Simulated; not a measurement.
# Calculated records

```cif
data_incu7
_symmetry_space_group_name_H-M 'P 1'
_symmetry_Int_Tables_number 1
_cell_length_a 5.1053
_cell_length_b 2.5527
_cell_length_c 23.7127
_cell_angle_alpha 90.000
_cell_angle_beta 90.000
_cell_angle_gamma 60.000
_cell_volume 267.62
loop_
_atom_site_label
_atom_site_type_symbol
_atom_site_fract_x
_atom_site_fract_y
_atom_site_fract_z
_atom_site_occupancy
Cu1 Cu 0.00000 0.00000 0.35846 1
Cu2 Cu 0.50000 0.00000 0.35846 1
Cu3 Cu 0.16667 0.33333 0.44635 1
Cu4 Cu 0.66667 0.33333 0.44635 1
Cu5 Cu 0.33708 0.66292 0.53306 1
Cu6 Cu 0.83173 0.66827 0.53159 1
Cu7 Cu 0.99540 0.00460 0.61636 1
In8 In 0.49572 0.00428 0.64862 1
_calc_subject 'Simulated STM of Cu(111)-(2x1)-In surface alloy'
_calc_method 'plane-wave DFT, r2SCAN, built-in PAW; Tersoff-Hamann images (and 1 further level or step)'
_calc_program 'unnamed code'
_calc_settings_of_one_run 'cutoff 500 eV, 12×30×1 k-mesh, Fermi-Dirac occupations, smearing width 0.05 eV, surface Cu(111)-(2x1)-In surface alloy, biases (-0.3, -1, -2, 0.3, 1, 2) V, heights (3, 4.5) Å, PAW set soft 2'
_calc_cost '4 runs, 14 min in all on 4 threads of Arm Neoverse V1, shared host (the runs of this entry)'
_calc_notes 'The program’s warnings: symmetry narrowed by mesh and xc potential rough in thin density. The in-plane cell was held at the value typed in, not relaxed. Spin-orbit coupling is left out, which matters for the bands of elements this heavy.'
_calc_work_function '4.02 eV'
_calc_filled_states_sample_bias_minus_0p3_v_setpoint_the_mean_density_at_3_a 'corrugation 0.51 Å, highest over In'
_calc_filled_states_sample_bias_minus_0p3_v_setpoint_the_mean_density_at_4p5_a 'corrugation 0.30 Å, highest over In'
_calc_filled_states_sample_bias_minus_1_v_setpoint_the_mean_density_at_3_a 'corrugation 0.55 Å, highest over In'
_calc_filled_states_sample_bias_minus_1_v_setpoint_the_mean_density_at_4p5_a 'corrugation 0.33 Å, highest over In'
_calc_filled_states_sample_bias_minus_2_v_setpoint_the_mean_density_at_3_a 'corrugation 0.49 Å, highest over In'
_calc_filled_states_sample_bias_minus_2_v_setpoint_the_mean_density_at_4p5_a 'corrugation 0.29 Å, highest over In'
_calc_empty_states_sample_bias_plus_0p3_v_setpoint_the_mean_density_at_3_a 'corrugation 0.52 Å, highest over In'
_calc_empty_states_sample_bias_plus_0p3_v_setpoint_the_mean_density_at_4p5_a 'corrugation 0.26 Å, highest over In'
_calc_empty_states_sample_bias_plus_1_v_setpoint_the_mean_density_at_3_a 'corrugation 0.64 Å, highest over In'
_calc_empty_states_sample_bias_plus_1_v_setpoint_the_mean_density_at_4p5_a 'corrugation 0.37 Å, highest over In'
_calc_empty_states_sample_bias_plus_2_v_setpoint_the_mean_density_at_3_a 'corrugation 0.67 Å, highest over In'
_calc_empty_states_sample_bias_plus_2_v_setpoint_the_mean_density_at_4p5_a 'corrugation 0.38 Å, highest over In'
```

[Logs are printed without paths, hosts, clocks, repeated set-up lines and the standing remarks that a program may print on its own settings, such as how far it seeks lower states.]

[Hosts, paths, dates, database ids (printed as entryN), source tags and the programs' standing remarks are cut or masked in the printed files.]
